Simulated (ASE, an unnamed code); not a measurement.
## A ladder of settings on Mo(110)/AlP(110) interface (96 atoms)

Aim: see how far forces and energy of Mo(110)/AlP(110) interface (96 atoms) move when the settings change, and what each change costs. A setting counts as converged where the r.m.s. difference of forces stays under 1 % of the r.m.s. force.

Program: the unnamed code. Level of theory: Kohn-Sham DFT, PBE, PAW (set soft_2), plane waves. Results are calculated unless marked as measured.

**1. The starting structure**

The cell holds 96 atoms: 48 Mo, 24 Al and 24 P. Cell: a = 13.382 Å, b = 13.382 Å, c = 20.734 Å, α = 90.0°, β = 90.0°, γ = 109.5°. It derives from Mo and AlP. Bcc Mo(110), 2 repeat layers, 24 surface cells, strained +0.22 and +0.22 %; zinc-blende AlP(110), 3 layers, 8 cells, +0.00 and +0.00 %; outer planes 2.65 Å apart, 12 Å of vacuum above; not relaxed, displaced by a Gaussian of 0.02 Å. Regions: Mo, 48 atoms (48 Mo); AlP, 48 atoms (24 Al and 24 P). Vacuum lies along c.

Limits known from the start: The host structure and its lattice constant were typed by rule, without a check against the phase diagram. Beside vacuum, support functions can miss their usual error bounds without a warning. The main run has no spin polarisation, so moments on Mo can't form in it, and no Hubbard term.

**2. Plane-wave single point**

This run is the reference for what follows, at a cutoff of 420 eV.

input.yaml reads:

```yaml
crystal:
  lattice:
    - [13.3816, 0.0, 0.0]
    - [-4.46053, 12.6163, 0.0]
    - [0.0, 0.0, 20.73418]
  atoms:
    - { symbol: Mo, position: [0.99903, 0.66517, 0.28849] }
    - { symbol: Mo, position: [0.12266, 0.70903, 0.39573] }
    - { symbol: Mo, position: [0.12461, 0.87268, 0.28926] }
    - { symbol: Mo, position: [0.2516, 0.92021, 0.39588] }
    - { symbol: Mo, position: [0.99977, 0.33222, 0.28942] }
    - { symbol: Mo, position: [0.12652, 0.37552, 0.39719] }
    - { symbol: Mo, position: [0.12475, 0.5376, 0.28959] }
    - { symbol: Mo, position: [0.24739, 0.5819, 0.39568] }
    - { symbol: Mo, position: [0.25069, 0.75043, 0.28972] }
    - { symbol: Mo, position: [0.37686, 0.79228, 0.39493] }
    - { symbol: Mo, position: [0.37475, 0.95762, 0.28977] }
    - { symbol: Mo, position: [0.50185, 0.00244, 0.39845] }
    - { symbol: Mo, position: [0.00326, 0.00053, 0.29023] }
    - { symbol: Mo, position: [0.12892, 0.04374, 0.39742] }
    - { symbol: Mo, position: [0.12727, 0.20837, 0.28974] }
    - { symbol: Mo, position: [0.2488, 0.251, 0.39576] }
    - { symbol: Mo, position: [0.24888, 0.41678, 0.2896] }
    - { symbol: Mo, position: [0.37651, 0.46092, 0.39717] }
    - { symbol: Mo, position: [0.37555, 0.62465, 0.28956] }
    - { symbol: Mo, position: [0.49961, 0.66525, 0.39648] }
    - { symbol: Mo, position: [0.5016, 0.83404, 0.29033] }
    - { symbol: Mo, position: [0.62462, 0.87317, 0.39586] }
    - { symbol: Mo, position: [0.24792, 0.08358, 0.28988] }
    - { symbol: Mo, position: [0.37392, 0.12421, 0.39649] }
    - { symbol: Mo, position: [0.37446, 0.28943, 0.28986] }
    - { symbol: Mo, position: [0.49937, 0.33049, 0.39517] }
    - { symbol: Mo, position: [0.5001, 0.49984, 0.289] }
    - { symbol: Mo, position: [0.62475, 0.54149, 0.39564] }
    - { symbol: Mo, position: [0.62585, 0.70843, 0.28865] }
    - { symbol: Mo, position: [0.7481, 0.74925, 0.39603] }
    - { symbol: Mo, position: [0.7498, 0.91354, 0.28903] }
    - { symbol: Mo, position: [0.87543, 0.95844, 0.39569] }
    - { symbol: Mo, position: [0.50211, 0.16589, 0.29093] }
    - { symbol: Mo, position: [0.62625, 0.20584, 0.3962] }
    - { symbol: Mo, position: [0.62275, 0.37424, 0.28965] }
    - { symbol: Mo, position: [0.75086, 0.41568, 0.39575] }
    - { symbol: Mo, position: [0.74909, 0.58721, 0.28924] }
    - { symbol: Mo, position: [0.87303, 0.62485, 0.39815] }
    - { symbol: Mo, position: [0.87453, 0.79369, 0.28984] }
    - { symbol: Mo, position: [0.00095, 0.83621, 0.39814] }
    - { symbol: Mo, position: [0.62104, 0.03991, 0.28757] }
    - { symbol: Mo, position: [0.75028, 0.0821, 0.39541] }
    - { symbol: Mo, position: [0.74739, 0.25057, 0.29144] }
    - { symbol: Mo, position: [0.87443, 0.29278, 0.39629] }
    - { symbol: Mo, position: [0.8724, 0.45632, 0.29077] }
    - { symbol: Mo, position: [0.9983, 0.5006, 0.39661] }
    - { symbol: Mo, position: [0.87575, 0.12879, 0.28807] }
    - { symbol: Mo, position: [0.99863, 0.16547, 0.39547] }
    - { symbol: Al, position: [0.28171, 0.84382, 0.52529] }
    - { symbol: P, position: [0.5961, 0.78004, 0.52337] }
    - { symbol: Al, position: [0.53312, 0.83803, 0.61776] }
    - { symbol: P, position: [0.34389, 0.77996, 0.61773] }
    - { symbol: Al, position: [0.28426, 0.84302, 0.71041] }
    - { symbol: P, position: [0.59564, 0.77983, 0.71087] }
    - { symbol: Al, position: [0.7845, 0.84186, 0.52374] }
    - { symbol: P, position: [0.09742, 0.77866, 0.52388] }
    - { symbol: Al, position: [0.03102, 0.84044, 0.61733] }
    - { symbol: P, position: [0.84307, 0.77712, 0.61663] }
    - { symbol: Al, position: [0.78193, 0.83898, 0.71239] }
    - { symbol: P, position: [0.09572, 0.77839, 0.71235] }
    - { symbol: Al, position: [0.03242, 0.59302, 0.5246] }
    - { symbol: P, position: [0.34435, 0.52751, 0.52476] }
    - { symbol: Al, position: [0.28232, 0.59086, 0.61636] }
    - { symbol: P, position: [0.09744, 0.53042, 0.61747] }
    - { symbol: Al, position: [0.02963, 0.58877, 0.71039] }
    - { symbol: P, position: [0.34856, 0.52952, 0.70972] }
    - { symbol: Al, position: [0.53176, 0.59209, 0.52565] }
    - { symbol: P, position: [0.84229, 0.52772, 0.52289] }
    - { symbol: Al, position: [0.7836, 0.59195, 0.61727] }
    - { symbol: P, position: [0.59677, 0.53253, 0.61627] }
    - { symbol: Al, position: [0.5322, 0.59217, 0.71044] }
    - { symbol: P, position: [0.84597, 0.53082, 0.71255] }
    - { symbol: Al, position: [0.28363, 0.34301, 0.52344] }
    - { symbol: P, position: [0.59628, 0.27942, 0.52284] }
    - { symbol: Al, position: [0.5355, 0.34193, 0.61723] }
    - { symbol: P, position: [0.34285, 0.2767, 0.61698] }
    - { symbol: Al, position: [0.28072, 0.33894, 0.71291] }
    - { symbol: P, position: [0.59194, 0.27894, 0.71042] }
    [... 12 atom lines left out ...]
    - { symbol: Al, position: [0.53236, 0.09056, 0.52445] }
    - { symbol: P, position: [0.84451, 0.02899, 0.52604] }
    - { symbol: Al, position: [0.78261, 0.09381, 0.61717] }
    - { symbol: P, position: [0.59651, 0.03056, 0.61742] }
    - { symbol: Al, position: [0.53365, 0.09073, 0.71149] }
    - { symbol: P, position: [0.84827, 0.03025, 0.71124] }
kpoints:
  mp_grid: { grid: [2, 2, 1] }
hamiltonian:
  xc: pbe
scf:
  occupations: { method: cold, width: 0.15 }
output:
  forces: true
  populations: true
  dos:
    method: { smearing: { sigma: 0.1 } }
    de: 0.1
    projected:
      site_lists:
        Al: [Al]
        Mo: [0, 1, 2, 3, 4, 5, 6, 7, 8, 9, 10, 11, 12, 13, 14, 15, 16, 17, 18, 19, 20, 21, 22, 23, 24, 25, 26, 27, 28, 29, 30, 31, 32, 33, 34, 35, 36, 37, 38, 39, 40, 41, 42, 43, 44, 45, 46, 47]
        P: [P]
        AlP: [48, 49, 50, 51, 52, 53, 54, 55, 56, 57, 58, 59, 60, 61, 62, 63, 64, 65, 66, 67, 68, 69, 70, 71, 72, 73, 74, 75, 76, 77, 78, 79, 80, 81, 82, 83, 84, 85, 86, 87, 88, 89, 90, 91, 92, 93, 94, 95]
  eigenvalues: true
  write_density: true
  write_potential: true
  volumetric_format: npy
```

On the command line:

```bash
> dft run input.yaml --threads 4 --pin off --max-ram 15872MiB --backend cpu --events-out ev --progress --plain --runs-dir out
```

Numbers of over 12 decimals in the logs are rounded to 6 here.

Output:

```text
Engine: dft, aarch64-unknown-linux-gnu
Pseudopotentials: kind: paw
Pseudopotential: Mo, paw, valence charge 14, recommended cutoff 420 eV (normal), Mo.paw
Pseudopotential: Al, paw, valence charge 3, recommended cutoff 420 eV (normal), Al.paw
Pseudopotential: P, paw, valence charge 5, recommended cutoff 420 eV (normal), P.paw
[... 5 lines on functional and potentials left out ...]
Crystal: 96 atoms, lattice volume = 3500.474 Å³
Basis set: ecut = 420 eV, 68477 PW (Γ), exchange–correlation on 180×180×288 points (8 copies of the dense FFT grid, shifted against one another)
Bands: 528, of which v1, the nominal top of the filled ones, is band 432 counted from 1 (431 counted from 0)
Symmetry: 1 space group operations
Space group: P1 (ITA 1), of the structure as read, at distance tolerance 1.5e-4 Å
k-points: 4
[... 7 lines on functional and potentials left out ...]
Initial density: superposition of atomic densities (neutral atoms: chi_scale 0, normalization atom), corrected by the library's trained network
Initial wavefunctions: pseudopotential atomic-orbital guess
Functional: x = pbe(κ = 0.804, μ = 0.219515), c = pbe(β = 0.066725)
SCF iter   1: F=—  HF=-268887.185973 eV  |F-HF|=—  |Δ(HF+E_count)|=         —  Δρ=4.07e-3  dr2=1.30e0  ethr=1.77e-3  ⟨swp⟩=9.2  Hψ=10506  notcnv=0
preconditioner: auto → LDOS  [metal: Δε(μ)=0.009 eV  Ē_g=4.585 eV  σ=0.150 eV  W_gap=0.04  n_scr=612 (ndim 8)  ℏωp=13.8 eV  f_vac=0.400  D(μ)=58.75/eV (n_scr^D=300)  β→1.0]
SCF iter   2: F=—  HF=-268887.186999 eV  |F-HF|=—  |Δ(HF+E_count)|=   1.03e-3  S|Δr|=    0.00e0  Δρ=1.62e-3  dr2=2.19e-1  ethr=1.51e-4  ⟨swp⟩=2.0  Hψ=3285  notcnv=0
SCF iter   3: F=—  HF=-268887.159402 eV  |F-HF|=—  |Δ(HF+E_count)|=   2.76e-2  S|Δr|=    0.00e0  Δρ=5.92e-4  dr2=5.12e-2  ethr=2.54e-5  ⟨swp⟩=2.0  Hψ=2859  notcnv=0
SCF iter   4: F=—  HF=-268887.152854 eV  |F-HF|=—  |Δ(HF+E_count)|=   6.55e-3  S|Δr|=    0.00e0  Δρ=1.64e-4  dr2=2.28e-3  ethr=5.92e-6  ⟨swp⟩=2.0  Hψ=2767  notcnv=0
SCF iter   5: F=—  HF=-268887.152543 eV  |F-HF|=—  |Δ(HF+E_count)|=   3.10e-4  S|Δr|=    0.00e0  Δρ=4.53e-5  dr2=2.22e-4  ethr=2.64e-7  ⟨swp⟩=2.0  Hψ=2882  notcnv=0
SCF iter   6: F=—  HF=-268887.152568 eV  |F-HF|=—  |Δ(HF+E_count)|=   2.42e-5  S|Δr|=    0.00e0  Δρ=1.66e-5  dr2=2.14e-5  ethr=2.57e-8  ⟨swp⟩=2.0  Hψ=2783  notcnv=0
SCF iter   7: F=—  HF=-268887.153798 eV  |F-HF|=—  |Δ(HF+E_count)|=   1.23e-3  S|Δr|=    0.00e0  Δρ=6.35e-6  dr2=3.45e-6  ethr=2.48e-9  ⟨swp⟩=2.2  Hψ=3121  notcnv=0
SCF iter   8: F=—  HF=-268887.153798 eV  |F-HF|=—  |Δ(HF+E_count)|=   4.46e-7  S|Δr|=    0.00e0  Δρ=2.26e-6  dr2=4.11e-7  ethr=3.99e-10  ⟨swp⟩=3.0  Hψ=3174  notcnv=0
SCF iter   9: F=-268887.153798 eV  HF=-268887.153798 eV  |F-HF|=1.62e-8  |Δ(HF+E_count)|=   7.05e-8  S|Δr|=    0.00e0  Δρ=8.68e-7  dr2=5.18e-8  ethr=1.16e-11  ⟨swp⟩=21.2  Hψ=19874  notcnv=0
SCF 1 converged in 9 iterations: F = -268887.153798 eV  dr2 = 5.18e-8
  greatest PAW one-centre occupation: 0.998 electrons in one spin orbital (limit 2), on the Mo atom at site 20 (counted from 0), in its partial waves of l = 0
WARN: The output density's exchange-correlation potential varies sharply where the density is thin. Do not read a vacuum level from v_tot or v_xc, or from such a field of the output density. On a cell that repeats whose density bears no net charge and no dipole along the vacuum's axis use v_es (v_loc + v_h of the components); [...]
SCF converged after 9 iterations
Stability not checked: this state was not tested for a lower state beside it, because cold or Methfessel-Paxton smearing, or corrected tetrahedra, fill the levels in a way that the test cannot read (fill_not_monotonic; see scf.lower_state_search)
Free energy (F): -268887.153798 eV
Harris-Foulkes:  -268887.153798 eV  (|F-HF|=1.62e-8)
Internal energy: -268887.209567 eV  (E = F + TS)
E sigma→0 (E₀):  -268887.172388 eV
Entropy (-TS):   0.055769 eV (0.581 meV/atom)
Fermi energy:    3.960660 eV
Step filling:    the computed levels leave a gap of 0.0046 eV = 0.0 smearing widths at the electron count; against every level under it full and every level over it empty, smearing changes F+E_penalty+E_count by +17.055 meV and its σ→0 estimate by -1.535 meV
--- Per-component energies (eV) ---
  E_band       = -14105.734227
  E_kinetic    = 23220.022369
  E_local      = -549604.049013  (includes V_loc(G=0)·N_el)
  E_nonlocal   = 7955.868294
  E_hartree    = 262252.277545
  E_xc         = -11129.556423
  E_vxc        = -12998.644547  (∫ρ·V_xc dr)
  E_paw        = -178545.285790  (= ΣΔE_a)
  E_vpaw       = -7183.502308  (= ΣTr[D̂ρ^β])
  E_aug_tail   = 0.002083  (compensation charges beyond the density's cutoff)
  E_ewald      = 176963.511368
  E_smearing   = 0.055769  (= −TS)
  E_closure    = 0.000000  (closes the sum)
  Σ components = -268887.153798   (vs F -268887.153798, Δ=0.00e0)
--- Forces (eV/Å), atoms counted from 1 ---
  atom   1  Mo     0.14591002     0.23979826     1.21918780
  atom   2  Mo    -0.07660917    -0.12874336     0.56425778
  atom   3  Mo    -0.15375682    -0.00508684     0.85566662
  atom   4  Mo     0.46961549    -0.01807156    -0.09159147
  atom   5  Mo     0.18490717     0.06581711     0.85911325
  atom   6  Mo    -0.57054616    -0.23795836    -0.01718866
  atom   7  Mo    -0.28169717     0.23987970     0.91916751
  atom   8  Mo     0.37466260    -0.03800757     0.07718635
  atom   9  Mo     0.01112920     0.18203628     0.95677988
  atom  10  Mo    -0.25206923    -0.07207727    -0.64521769
  atom  11  Mo    -0.34395997    -0.01056567     0.78057419
  atom  12  Mo     0.10169059    -0.38614779    -1.07753242
  atom  13  Mo    -0.19738707     0.08908053     0.86598934
  atom  14  Mo    -0.33624834    -0.19625810    -0.82008581
[...]
atom  95  Al    -1.12328047     0.69466238    -1.43549770
  atom  96  P     -0.01077360    -0.60019310     0.96657798
  max |Σ_I F_I| component: 6.81e-5 eV/Å
--- Band table (eV) ---
  k-point 0: bands = ["-57.1422", "-57.1065", "-57.1001", "-57.0844", [... 512 levels ...], "6.0515", "6.0569", "6.0593", "6.0769", "6.0857", "6.1082", "6.1218", "6.1265", "6.1403", "6.1616", "6.1756", "6.1789"]
[...]
--- Löwdin populations: 96 sites ---
  site symbol       q [e]
     0     Mo     13.9264
     1     Mo     13.8505
     2     Mo     13.9187
[...]
95      P      5.4275
  spilling = 0.006300 (of n_electrons = 864.000000)
```

Run time: 8.7 min. Hardware: 4 threads of Arm Neoverse V1, shared host; peak memory 11 GiB.

In the SCF lines HF is the Harris–Foulkes energy and dr2 the Hartree energy of the density residual, in eV; the loop may stop once dr2 is under the threshold and the program's other checks hold. Hψ counts applications of the Hamiltonian.

The program notes that it cut back its work space to fit the memory limit and the exchange-correlation potential is rough where the density is thin.

The run gave:

* free energy: -268887.1538 eV
* free energy per atom: -2800.9079 eV/atom
* SCF cycles: 9
* r.m.s. force component: 0.6114 eV/Å
* longest force: 2.049 eV/Å
* Fermi energy: 3.961 eV
* levels partly filled by over 2 per cent: 36
* spilling of the projection: 0.0063

The r.m.s. force component of 0.61 eV/Å sets the scale for the differences below.

**3. Γ point alone**

Γ alone is the cheapest sampling; it is sound only if the cell is large enough.

input.yaml: that of step 2 with these lines changed.

```diff
@@ -8,3 +8,3 @@
 kpoints:
-  mp_grid: { grid: [2, 2, 1] }
+  mp_grid: { grid: [1, 1, 1] }
 hamiltonian:
@@ -17,3 +17,3 @@
   dos:
-    method: { smearing: { sigma: 0.1 } }
+    method: { smearing: { sigma: 0.15 } }
     de: 0.1
@@ -26,4 +26 @@
   eigenvalues: true
-  write_density: true
-  write_potential: true
-  volumetric_format: npy
```

Output:

```text
[...]
Crystal: 96 atoms, lattice volume = 3500.474 Å³
Basis set: ecut = 420 eV, 68477 PW (Γ), exchange–correlation on 180×180×288 points (8 copies of the dense FFT grid, shifted against one another)
Bands: 528, of which v1, the nominal top of the filled ones, is band 432 counted from 1 (431 counted from 0)
Symmetry: 1 space group operations
[...]
k-points: 1
[...]
SCF iter   1: F=—  HF=-268885.302412 eV  |F-HF|=—  |Δ(HF+E_count)|=         —  Δρ=4.71e-3  dr2=1.30e0  ethr=1.77e-3  ⟨swp⟩=9.0  Hψ=2607  notcnv=0
[...]
SCF iter  10: F=-268885.248455 eV  HF=-268885.248455 eV  |F-HF|=1.75e-8  |Δ(HF+E_count)|=   4.90e-8  S|Δr|=    0.00e0  Δρ=1.11e-6  dr2=8.70e-8  ethr=1.16e-11  ⟨swp⟩=15.0  Hψ=2873  notcnv=0
SCF 1 converged in 10 iterations: F = -268885.248455 eV  dr2 = 8.70e-8
[...]
SCF converged after 10 iterations
[...]
Free energy (F): -268885.248455 eV
[...]
Internal energy: -268885.291248 eV  (E = F + TS)
E sigma→0 (E₀):  -268885.262719 eV
Entropy (-TS):   0.042794 eV (0.446 meV/atom)
Fermi energy:    3.959300 eV
[...]
--- Forces (eV/Å), atoms counted from 1 ---
  atom   1  Mo     0.02123091     0.22177717     1.27491800
  atom   2  Mo    -0.07753236    -0.07983014     0.59492386
  atom   3  Mo     0.05106324    -0.06423035     0.88367344
  atom   4  Mo     0.41637694    -0.03271402     0.06287839
  atom   5  Mo     0.17970800    -0.09411104     0.87569340
  atom   6  Mo    -0.51209122    -0.18719119     0.13690444
  atom   7  Mo    -0.25396672     0.39406151     0.85864657
  atom   8  Mo     0.40145976    -0.17293921    -0.03416118
  atom   9  Mo    -0.10419589     0.20047563     0.90773731
  atom  10  Mo    -0.31747365    -0.14764260    -0.67125843
  atom  11  Mo    -0.28258164    -0.08686169     0.83964218
  atom  12  Mo     0.26850867    -0.30696576    -1.11126229
  atom  13  Mo    -0.30137257     0.04043325     0.84558705
  atom  14  Mo    -0.37048880    -0.24621649    -0.94198682
[...]
atom  95  Al    -1.15862954     0.71088811    -1.46807297
  atom  96  P      0.01527906    -0.61500015     0.99317270
  max |Σ_I F_I| component: 5.79e-5 eV/Å
--- Band table (eV) ---
[...]
--- Löwdin populations: 96 sites ---
  site symbol       q [e]
     0     Mo     13.9242
     1     Mo     13.8526
     2     Mo     13.9299
[...]
95      P      5.4341
  spilling = 0.006124 (of n_electrons = 864.000000)
```

Elapsed: 87 s, on 4 threads; peak memory 4.7 GiB.

Forces differ from the reference by 69 meV/Å r.m.s., 11 % of their size, far over a tolerance of 1 %; the energy by +20 meV/atom. The setting is coarser than the default on purpose.

**4. Support functions medium**

With localised support functions most steps grow linearly with size, though the diagonalisation grows faster unless the density matrix is cut; this run measures error and cost at this size.

This step: Kohn-Sham DFT, PBE, PAW (set soft_2), localised support functions (medium) (unnamed code).

input.yaml, the sections that differ from step 3:

```yaml
kpoints:
  mp_grid: { grid: [2, 2, 1] }
scf:
  occupations: { method: cold, width: 0.15 }
  eigensolver: { kind: { support_functions: { accuracy: medium } } }
  mixing: { beta: 0.4 }
  max_iter: 150
output:
  forces: true
# crystal, hamiltonian: as in step 3
```

Output:

```text
Warning: scf.eigensolver.kind.support_functions: disabling space-group detection — the functions' gradient is summed over unrotated k-points, so no spatial operation reduces the k-mesh or symmetrises the density; time reversal is kept, so that k and −k are solved as one point where they differ and the mesh holds both, and exact exchange and, on two spinor components, a DFT+U term hold to it where the run has them: [...]
settings of this run that can trade accuracy for cost: scf.eigensolver.kind.support_functions [...]
[...]
Crystal: 96 atoms, lattice volume = 3500.474 Å³
Basis set: ecut = 420 eV, 68477 PW (Γ), exchange–correlation on 180×180×288 points (8 copies of the dense FFT grid, shifted against one another)
Bands: 519, of which v1, the nominal top of the filled ones, is band 432 counted from 1 (431 counted from 0)
Symmetry: 1 space group operations
k-points: 4
[...]
SCF iter   1: F=—  HF=-268885.982000 eV  |F-HF|=—  |Δ(HF+E_count)|=         —  Δρ=4.92e-2  dr2=1.40e2  ethr=1.00e-1
[...]
SCF iter  10: F=—  HF=-268887.176160 eV  |F-HF|=—  |Δ(HF+E_count)|=   3.25e-3  S|Δr|=    0.00e0  Δρ=1.08e-5  dr2=5.31e-6  ethr=3.43e-9  κ⁻¹=9.2e-8(r=7)
SCF iter  11: F=-268887.178716 eV  HF=-268887.178715 eV  |F-HF|=3.83e-7  |Δ(HF+E_count)|=   2.56e-3  S|Δr|=    0.00e0  Δρ=4.55e-6  dr2=9.13e-7  ethr=6.15e-10
SCF 1 converged in 11 iterations: F = -268887.213624 eV  dr2 = 9.13e-7
[...]
SCF converged after 11 iterations
[...]
Free energy (F): -268887.213624 eV
[...]
Internal energy: -268887.269742 eV  (E = F + TS)
E sigma→0 (E₀):  -268887.232330 eV
Entropy (-TS):   0.056119 eV (0.585 meV/atom)
Fermi energy:    3.960898 eV
[...]
Σ components = -268887.213624   (vs F -268887.213624, Δ=0.00e0)
--- Forces (eV/Å), atoms counted from 1 ---
  atom   1  Mo     0.14612088     0.23991232     1.21940820
  atom   2  Mo    -0.07698688    -0.12889643     0.56371493
  atom   3  Mo    -0.15360293    -0.00494391     0.85598585
  atom   4  Mo     0.46949941    -0.01816726    -0.09226404
[...]
atom  96  P     -0.01028779    -0.60041276     0.96629453
  max |Σ_I F_I| component: 6.09e-3 eV/Å
--- Band table (eV) ---
[...]
guard bands above this table: 72 of the run's 519 bands (output.publish_guard_bands: true publishes all)
[...]
```

It took 3.1 min on 4 threads; peak memory 5.1 GiB.

The program notes that the band table was not solved further than the SCF left it and it switched symmetry off.

Keys that differ from the reference: support_functions.accuracy = "medium", scf.max_iter = 150 and scf.mixing.beta = 0.4.

Forces differ from the reference by 0.40 meV/Å r.m.s., 0.066 % of their size, well within a tolerance of 1 %; the energy by -0.62 meV/atom.

(Continued in part 2 of 3.)

[Logs are printed without paths, hosts, clocks, repeated set-up lines and the standing remarks that a program may print on its own settings, such as how far it seeks lower states.]

[Hosts, paths, dates, database ids (printed as entryN), source tags and the programs' standing remarks are cut or masked in the printed files.]
